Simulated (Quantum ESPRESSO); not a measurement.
# puckered GeSe, 1 layer: a series in strain along the second axis, part 5 of 6

Aim: how the results for puckered GeSe, 1 layer change with strain along the second axis.

Quantum ESPRESSO 7.5; plane-wave DFT, PBE, GBRV ultrasoft pseudopotentials.

So far. Step 2 (Variable-cell relaxation of the reference):  The last row is no step: it is a fresh SCF in the final cell with a new plane-wave basis, -0 meV from the row before. Step 6 (Bands along a path, -4 %): Along this path the valence top lies near X and the conduction bottom near Y.

**9. Relaxation with pw.x, 3 %**

Contents of m7.relax.in:

```
&control
  prefix = 'm7.relax'
  outdir = './out'
  pseudo_dir = './pseudo'
  nstep = 40
  forc_conv_thr = 0.0003
  calculation = 'relax'
  tstress = .true.
/
&system
  ibrav = 0
  nat = 4
  ntyp = 2
  ecutwfc = 50
  ecutrho = 250
  occupations = 'smearing'
  smearing = 'fd'
  degauss = 0.002
/
&electrons
  conv_thr = 1e-09
  mixing_beta = 0.4
  electron_maxstep = 120
  mixing_mode = 'plain'
/
&ions
/
ATOMIC_SPECIES
  Ge  72.6300  ge_pbe_v1.4.uspp.F.UPF
  Se  78.9710  se_pbe_v1.uspp.F.UPF
CELL_PARAMETERS angstrom
  4.28678901100000 0.00000000000000 0.00000000000000
  0.00000000000000 4.09048395435000 0.00000000000000
  0.00000000000000 0.00000000000000 17.59600000000000
ATOMIC_POSITIONS crystal
  Ge  0.043850895600 0.000000000000 0.431073223400
  Se  0.456149104400 0.500000000000 0.426184192800
  Se  0.956149104400 0.000000000000 0.573815807200
  Ge  0.543850895600 0.500000000000 0.568926776600
K_POINTS automatic
  8 8 1 0 0 0
```

Launch:

```console
$ OMP_NUM_THREADS=1 mpirun -n 4 pw.x -nk 4 -in m7.relax.in > m7.relax.out
```

Log:

```text
[banner, memory and clock lines left out]
Program PWSCF v.7.5 starts
[...]
Message from routine setup:
[...]
number of electrons       =        40.00
     number of Kohn-Sham states=           24
     kinetic-energy cutoff     =      50.0000  Ry
     charge density cutoff     =     250.0000  Ry
[...]
number of k points=    25  Fermi-Dirac smearing, width (Ry)=  0.0020
[...]
Dense  grid:   138997 G-vectors     FFT dimensions: (  48,  40, 180)
[...]
negative rho (up, down):  2.242E-04 0.000E+00
     Starting wfcs are   26 randomized atomic wfcs
[...]
negative rho (up, down):  2.419E-04 0.000E+00
[...]
estimated scf accuracy    <       0.08357562 Ry
[...]
negative rho (up, down):  2.901E-04 0.000E+00
[...]
estimated scf accuracy    <       0.00914234 Ry
[...]
negative rho (up, down):  3.555E-04 0.000E+00
[...]
estimated scf accuracy    <       0.00266825 Ry
[...]
negative rho (up, down):  3.766E-04 0.000E+00
[...]
estimated scf accuracy    <       0.00011045 Ry
[...]
negative rho (up, down):  3.889E-04 0.000E+00
[...]
estimated scf accuracy    <       0.00000976 Ry
[...]
negative rho (up, down):  3.968E-04 0.000E+00
[...]
estimated scf accuracy    <       0.00000104 Ry
[...]
negative rho (up, down):  4.014E-04 0.000E+00
[...]
estimated scf accuracy    <       0.00000016 Ry
[...]
negative rho (up, down):  4.046E-04 0.000E+00
[...]
estimated scf accuracy    <       0.00000004 Ry
[...]
negative rho (up, down):  4.065E-04 0.000E+00
[...]
estimated scf accuracy    <          1.5E-09 Ry
[...]
negative rho (up, down):  4.096E-04 0.000E+00
[...]
the Fermi energy is    -0.6965 ev
!    total energy              =    -514.56345423 Ry
     estimated scf accuracy    <          9.1E-10 Ry
     smearing contrib. (-TS)   =      -0.00000000 Ry
     internal energy E=F+TS    =    -514.56345423 Ry
[...]
one-electron contribution =   -1256.78673617 Ry
     hartree contribution      =     647.83396716 Ry
     xc contribution           =    -175.70165802 Ry
     ewald contribution        =     270.09097280 Ry
     convergence has been achieved in  10 iterations
     negative rho (up, down):  4.096E-04 0.000E+00
[...]
Total force =     0.007092     Total SCF correction =     0.000070
[...]
negative rho (up, down):  4.096E-04 0.000E+00
[...]
negative rho (up, down):  4.106E-04 0.000E+00
[...]
negative rho (up, down):  4.099E-04 0.000E+00
[...]
estimated scf accuracy    <       0.00000204 Ry
[...]
negative rho (up, down):  4.096E-04 0.000E+00
[...]
estimated scf accuracy    <       0.00000022 Ry
[...]
negative rho (up, down):  4.093E-04 0.000E+00
[...]
estimated scf accuracy    <       0.00000005 Ry
[...]
negative rho (up, down):  4.092E-04 0.000E+00
[...]
estimated scf accuracy    <          3.2E-09 Ry
[...]
negative rho (up, down):  4.091E-04 0.000E+00
[...]
the Fermi energy is    -0.6974 ev
!    total energy              =    -514.56350000 Ry
     estimated scf accuracy    <          4.0E-10 Ry
     smearing contrib. (-TS)   =      -0.00000000 Ry
     internal energy E=F+TS    =    -514.56350000 Ry
[...]
one-electron contribution =   -1257.44254910 Ry
     hartree contribution      =     648.16154861 Ry
     xc contribution           =    -175.70417340 Ry
     ewald contribution        =     270.42167389 Ry
     convergence has been achieved in   5 iterations
     negative rho (up, down):  4.091E-04 0.000E+00
[...]
Total force =     0.005836     Total SCF correction =     0.000060
[...]
negative rho (up, down):  4.091E-04 0.000E+00
[...]
WARNING: bfgs curvature condition failed, Theta= 0.974
[...]
negative rho (up, down):  4.101E-04 0.000E+00
[...]
negative rho (up, down):  4.095E-04 0.000E+00
[...]
estimated scf accuracy    <       0.00000231 Ry
[...]
negative rho (up, down):  4.091E-04 0.000E+00
[...]
estimated scf accuracy    <       0.00000025 Ry
[...]
negative rho (up, down):  4.088E-04 0.000E+00
[...]
estimated scf accuracy    <       0.00000006 Ry
[...]
negative rho (up, down):  4.087E-04 0.000E+00
[...]
estimated scf accuracy    <          3.7E-09 Ry
[...]
negative rho (up, down):  4.086E-04 0.000E+00
[...]
estimated scf accuracy    <          4.9E-10 Ry
[...]
negative rho (up, down):  4.086E-04 0.000E+00
[...]
estimated scf accuracy    <          7.4E-11 Ry
[...]
negative rho (up, down):  4.086E-04 0.000E+00
[...]
estimated scf accuracy    <          1.5E-11 Ry
[...]
negative rho (up, down):  4.086E-04 0.000E+00
[...]
the Fermi energy is    -0.6981 ev
!    total energy              =    -514.56354024 Ry
     estimated scf accuracy    <          2.8E-12 Ry
     smearing contrib. (-TS)   =      -0.00000000 Ry
     internal energy E=F+TS    =    -514.56354024 Ry
[...]
one-electron contribution =   -1258.11681791 Ry
     hartree contribution      =     648.49830944 Ry
     xc contribution           =    -175.70685907 Ry
     ewald contribution        =     270.76182729 Ry
     convergence has been achieved in   8 iterations
     negative rho (up, down):  4.086E-04 0.000E+00
[...]
Total force =     0.004630     Total SCF correction =     0.000004
[...]
negative rho (up, down):  4.086E-04 0.000E+00
[...]
negative rho (up, down):  4.100E-04 0.000E+00
[...]
negative rho (up, down):  4.090E-04 0.000E+00
[...]
estimated scf accuracy    <       0.00000495 Ry
[...]
negative rho (up, down):  4.084E-04 0.000E+00
[...]
estimated scf accuracy    <       0.00000055 Ry
[...]
negative rho (up, down):  4.080E-04 0.000E+00
[...]
estimated scf accuracy    <       0.00000013 Ry
[...]
negative rho (up, down):  4.078E-04 0.000E+00
[...]
estimated scf accuracy    <          8.2E-09 Ry
[...]
negative rho (up, down):  4.078E-04 0.000E+00
[...]
estimated scf accuracy    <          1.1E-09 Ry
[...]
negative rho (up, down):  4.077E-04 0.000E+00
[...]
estimated scf accuracy    <          1.6E-10 Ry
[...]
negative rho (up, down):  4.077E-04 0.000E+00
[...]
estimated scf accuracy    <          3.0E-11 Ry
[...]
negative rho (up, down):  4.077E-04 0.000E+00
[...]
the Fermi energy is    -0.6986 ev
!    total energy              =    -514.56358274 Ry
     estimated scf accuracy    <          2.9E-12 Ry
     smearing contrib. (-TS)   =      -0.00000000 Ry
     internal energy E=F+TS    =    -514.56358274 Ry
[...]
one-electron contribution =   -1259.06530102 Ry
     hartree contribution      =     648.97198911 Ry
     xc contribution           =    -175.71079360 Ry
     ewald contribution        =     271.24052277 Ry
     convergence has been achieved in   8 iterations
     negative rho (up, down):  4.077E-04 0.000E+00
[...]
Total force =     0.002897     Total SCF correction =     0.000006
[...]
negative rho (up, down):  4.077E-04 0.000E+00
[...]
negative rho (up, down):  4.097E-04 0.000E+00
[...]
negative rho (up, down):  4.081E-04 0.000E+00
[...]
estimated scf accuracy    <       0.00001056 Ry
[...]
negative rho (up, down):  4.073E-04 0.000E+00
[...]
estimated scf accuracy    <       0.00000119 Ry
[...]
negative rho (up, down):  4.068E-04 0.000E+00
[...]
estimated scf accuracy    <       0.00000028 Ry
[...]
negative rho (up, down):  4.065E-04 0.000E+00
[...]
estimated scf accuracy    <       0.00000002 Ry
[...]
negative rho (up, down):  4.065E-04 0.000E+00
[...]
estimated scf accuracy    <          2.5E-09 Ry
[...]
negative rho (up, down):  4.064E-04 0.000E+00
[...]
estimated scf accuracy    <          3.7E-10 Ry
[...]
negative rho (up, down):  4.064E-04 0.000E+00
[...]
estimated scf accuracy    <          1.0E-10 Ry
[...]
negative rho (up, down):  4.064E-04 0.000E+00
[...]
the Fermi energy is    -0.6983 ev
!    total energy              =    -514.56360932 Ry
     estimated scf accuracy    <          2.5E-12 Ry
     smearing contrib. (-TS)   =      -0.00000000 Ry
     internal energy E=F+TS    =    -514.56360932 Ry
[...]
one-electron contribution =   -1260.33944049 Ry
     hartree contribution      =     649.60829732 Ry
     xc contribution           =    -175.71642454 Ry
     ewald contribution        =     271.88395839 Ry
     convergence has been achieved in   8 iterations
     negative rho (up, down):  4.064E-04 0.000E+00
[...]
Total force =     0.001403     Total SCF correction =     0.000006
[...]
negative rho (up, down):  4.064E-04 0.000E+00
[...]
negative rho (up, down):  4.065E-04 0.000E+00
[...]
negative rho (up, down):  4.064E-04 0.000E+00
[...]
estimated scf accuracy    <       0.00000019 Ry
[...]
negative rho (up, down):  4.064E-04 0.000E+00
[...]
estimated scf accuracy    <       0.00000003 Ry
[...]
negative rho (up, down):  4.064E-04 0.000E+00
[...]
estimated scf accuracy    <          5.6E-09 Ry
[...]
negative rho (up, down):  4.064E-04 0.000E+00
[...]
estimated scf accuracy    <          3.9E-10 Ry
[...]
negative rho (up, down):  4.063E-04 0.000E+00
[...]
estimated scf accuracy    <          3.5E-11 Ry
[...]
negative rho (up, down):  4.063E-04 0.000E+00
[...]
the Fermi energy is    -0.6970 ev
!    total energy              =    -514.56361153 Ry
     estimated scf accuracy    <          5.2E-12 Ry
     smearing contrib. (-TS)   =      -0.00000000 Ry
     internal energy E=F+TS    =    -514.56361153 Ry
[...]
one-electron contribution =   -1260.38538648 Ry
     hartree contribution      =     649.63136505 Ry
     xc contribution           =    -175.71697858 Ry
     ewald contribution        =     271.90738848 Ry
     convergence has been achieved in   6 iterations
     negative rho (up, down):  4.063E-04 0.000E+00
[...]
Total force =     0.001303     Total SCF correction =     0.000006
[...]
negative rho (up, down):  4.063E-04 0.000E+00
[...]
negative rho (up, down):  4.062E-04 0.000E+00
[...]
negative rho (up, down):  4.063E-04 0.000E+00
[...]
estimated scf accuracy    <       0.00000013 Ry
[...]
negative rho (up, down):  4.064E-04 0.000E+00
[...]
estimated scf accuracy    <       0.00000002 Ry
[...]
negative rho (up, down):  4.064E-04 0.000E+00
[...]
estimated scf accuracy    <          3.9E-09 Ry
[...]
negative rho (up, down):  4.064E-04 0.000E+00
[...]
estimated scf accuracy    <          3.7E-10 Ry
[...]
negative rho (up, down):  4.064E-04 0.000E+00
[...]
estimated scf accuracy    <          1.3E-11 Ry
[...]
negative rho (up, down):  4.064E-04 0.000E+00
[...]
the Fermi energy is    -0.6950 ev
!    total energy              =    -514.56361414 Ry
     estimated scf accuracy    <          2.8E-12 Ry
     smearing contrib. (-TS)   =      -0.00000000 Ry
     internal energy E=F+TS    =    -514.56361414 Ry
[...]
one-electron contribution =   -1260.30289367 Ry
     hartree contribution      =     649.59037477 Ry
     xc contribution           =    -175.71719946 Ry
     ewald contribution        =     271.86610422 Ry
     convergence has been achieved in   6 iterations
     negative rho (up, down):  4.064E-04 0.000E+00
[...]
Total force =     0.001081     Total SCF correction =     0.000004
[...]
negative rho (up, down):  4.064E-04 0.000E+00
[...]
negative rho (up, down):  4.061E-04 0.000E+00
[...]
negative rho (up, down):  4.063E-04 0.000E+00
[...]
estimated scf accuracy    <       0.00000018 Ry
[...]
negative rho (up, down):  4.065E-04 0.000E+00
[...]
estimated scf accuracy    <       0.00000004 Ry
[...]
negative rho (up, down):  4.066E-04 0.000E+00
[...]
estimated scf accuracy    <          2.9E-09 Ry
[...]
negative rho (up, down):  4.066E-04 0.000E+00
[...]
estimated scf accuracy    <          4.6E-10 Ry
[...]
negative rho (up, down):  4.066E-04 0.000E+00
[...]
estimated scf accuracy    <          1.1E-11 Ry
[...]
negative rho (up, down):  4.066E-04 0.000E+00
[...]
the Fermi energy is    -0.6917 ev
!    total energy              =    -514.56361701 Ry
     estimated scf accuracy    <          2.8E-12 Ry
     smearing contrib. (-TS)   =      -0.00000000 Ry
     internal energy E=F+TS    =    -514.56361701 Ry
[...]
one-electron contribution =   -1260.07509639 Ry
     hartree contribution      =     649.47697977 Ry
     xc contribution           =    -175.71715013 Ry
     ewald contribution        =     271.75164973 Ry
     convergence has been achieved in   6 iterations
     negative rho (up, down):  4.066E-04 0.000E+00
[...]
Total force =     0.000719     Total SCF correction =     0.000002
[...]
negative rho (up, down):  4.066E-04 0.000E+00
[...]
negative rho (up, down):  4.061E-04 0.000E+00
[...]
negative rho (up, down):  4.064E-04 0.000E+00
[...]
estimated scf accuracy    <       0.00000021 Ry
[...]
negative rho (up, down):  4.067E-04 0.000E+00
[...]
estimated scf accuracy    <       0.00000005 Ry
[...]
negative rho (up, down):  4.069E-04 0.000E+00
[...]
estimated scf accuracy    <          3.1E-09 Ry
[...]
negative rho (up, down):  4.069E-04 0.000E+00
[...]
estimated scf accuracy    <          4.7E-10 Ry
[...]
negative rho (up, down):  4.070E-04 0.000E+00
[...]
estimated scf accuracy    <          1.1E-11 Ry
[...]
negative rho (up, down):  4.070E-04 0.000E+00
[...]
the Fermi energy is    -0.6878 ev
!    total energy              =    -514.56361862 Ry
     estimated scf accuracy    <          2.3E-12 Ry
     smearing contrib. (-TS)   =      -0.00000000 Ry
     internal energy E=F+TS    =    -514.56361862 Ry
[...]
one-electron contribution =   -1259.70502943 Ry
     hartree contribution      =     649.29270303 Ry
     xc contribution           =    -175.71676570 Ry
     ewald contribution        =     271.56547348 Ry
     convergence has been achieved in   6 iterations
     negative rho (up, down):  4.070E-04 0.000E+00
[...]
Total force =     0.000490     Total SCF correction =     0.000002
[...]
negative rho (up, down):  4.070E-04 0.000E+00
[...]
```

Elapsed: 9.4 min, on 4 MPI ranks of Arm Neoverse N1, shared host; peak memory 1 GiB.

The steps of the relaxation:

```csv
step,energy less that of the first step (eV),largest force (eV/Å)
1,0.0000,0.0916
2,-0.0006,0.0766
3,-0.0012,0.0614
4,-0.0017,0.0393
5,-0.0021,0.0214
6,-0.0021,0.0209
7,-0.0022,0.0182
8,-0.0022,0.0130
9,-0.0022,0.0064
```

The atoms that moved most (Å):

```csv
atom,dx,dy,dz,length
Se2,-0.011,0.000,0.009,0.014
Se3,-0.011,0.000,-0.009,0.014
Ge4,0.011,0.000,-0.005,0.012
Ge1,0.011,0.000,0.005,0.012
```

Final coordinates:

```xyz
4
Lattice="4.2868 0.0000 0.0000 0.0000 4.0905 0.0000 0.0000 0.0000 17.5960" Properties=species:S:1:pos:R:3
Ge    0.1992    0.0000    7.5900
Se    1.9442    2.0452    7.5080
Se    4.0876    0.0000   10.0880
Ge    2.3426    2.0452   10.0060
```

Read from the output:

- free energy: -7000.9947 eV
- Fermi energy: -0.6878 eV

**10. SCF with pw.x, 3 %**

Contents of m7.scf.in:

```
&control
  prefix = 'm7.scf'
  outdir = './out'
  pseudo_dir = './pseudo'
  calculation = 'scf'
  tprnfor = .true.
/
&system
  ibrav = 0
  nat = 4
  ntyp = 2
  ecutwfc = 40
  ecutrho = 200
  occupations = 'smearing'
  smearing = 'fd'
  degauss = 0.002
  nbnd = 24
/
&electrons
  conv_thr = 1e-09
  mixing_beta = 0.4
  electron_maxstep = 120
  mixing_mode = 'plain'
/
ATOMIC_SPECIES
  Ge  72.6300  ge_pbe_v1.4.uspp.F.UPF
  Se  78.9710  se_pbe_v1.uspp.F.UPF
CELL_PARAMETERS angstrom
  4.28678901100000 0.00000000000000 0.00000000000000
  0.00000000000000 4.09048395435000 0.00000000000000
  0.00000000000000 0.00000000000000 17.59600000000000
ATOMIC_POSITIONS crystal
  Ge  0.046477106100 0.000000000000 0.431348325800
  Se  0.453522893900 0.500000000000 0.426688695500
  Se  0.953522893900 0.000000000000 0.573311304500
  Ge  0.546477106100 0.500000000000 0.568651674200
K_POINTS automatic
  8 8 1 0 0 0
```

Launch:

```console
$ OMP_NUM_THREADS=1 mpirun -n 4 pw.x -nk 4 -in m7.scf.in > m7.scf.out
```

Log:

```text
[banner, memory and clock lines left out]
Program PWSCF v.7.5 starts
[...]
Message from routine setup:
[...]
number of electrons       =        40.00
     number of Kohn-Sham states=           24
     kinetic-energy cutoff     =      40.0000  Ry
     charge density cutoff     =     200.0000  Ry
[...]
number of k points=    25  Fermi-Dirac smearing, width (Ry)=  0.0020
[...]
Dense  grid:    99467 G-vectors     FFT dimensions: (  40,  36, 150)
[...]
negative rho (up, down):  3.034E-04 0.000E+00
     Starting wfcs are   26 randomized atomic wfcs
[...]
negative rho (up, down):  2.583E-04 0.000E+00
[...]
estimated scf accuracy    <       0.08128821 Ry
[...]
negative rho (up, down):  2.680E-04 0.000E+00
[...]
estimated scf accuracy    <       0.00915696 Ry
[...]
negative rho (up, down):  3.417E-04 0.000E+00
[...]
estimated scf accuracy    <       0.00266313 Ry
[...]
negative rho (up, down):  3.399E-04 0.000E+00
[...]
estimated scf accuracy    <       0.00010599 Ry
[...]
negative rho (up, down):  3.418E-04 0.000E+00
[...]
estimated scf accuracy    <       0.00001008 Ry
[...]
negative rho (up, down):  3.448E-04 0.000E+00
[...]
estimated scf accuracy    <       0.00000107 Ry
[...]
negative rho (up, down):  3.473E-04 0.000E+00
[...]
estimated scf accuracy    <       0.00000016 Ry
[...]
negative rho (up, down):  3.495E-04 0.000E+00
[...]
estimated scf accuracy    <       0.00000003 Ry
[...]
negative rho (up, down):  3.510E-04 0.000E+00
[...]
estimated scf accuracy    <          4.0E-09 Ry
[...]
negative rho (up, down):  3.535E-04 0.000E+00
[...]
the Fermi energy is    -0.6873 ev
!    total energy              =    -514.56271587 Ry
     estimated scf accuracy    <          9.3E-10 Ry
     smearing contrib. (-TS)   =      -0.00000000 Ry
     internal energy E=F+TS    =    -514.56271587 Ry
[...]
one-electron contribution =   -1259.70527162 Ry
     hartree contribution      =     649.29539517 Ry
     xc contribution           =    -175.71831293 Ry
     ewald contribution        =     271.56547352 Ry
     convergence has been achieved in  10 iterations
     negative rho (up, down):  3.535E-04 0.000E+00
[...]
Total force =     0.000457     Total SCF correction =     0.000071
[...]
```

Wall time 57 s (4 MPI ranks); peak memory 0.75 GiB.

Numbers from this step:

```
free energy                          : -7000.9824 eV
Fermi energy                         : -0.6873 eV
valence top, on the run's zero       : -1.277 eV
conduction bottom, on the run's zero : -0.005943 eV
gap by band count                    : 1.271 eV
```

(Continued in part 6 of 6.)

[Logs are printed without paths, hosts, clocks, repeated set-up lines and the standing remarks that a program may print on its own settings, such as how far it seeks lower states.]

[Hosts, paths, dates, database ids (printed as entryN), source tags and the programs' standing remarks are cut or masked in the printed files.]

[Maps of the electrostatic potential energy from the unnamed code leave out the sawtooth potential of an applied field or a dipole correction, so their vacuum need not be flat; planar profiles and work functions include it.]
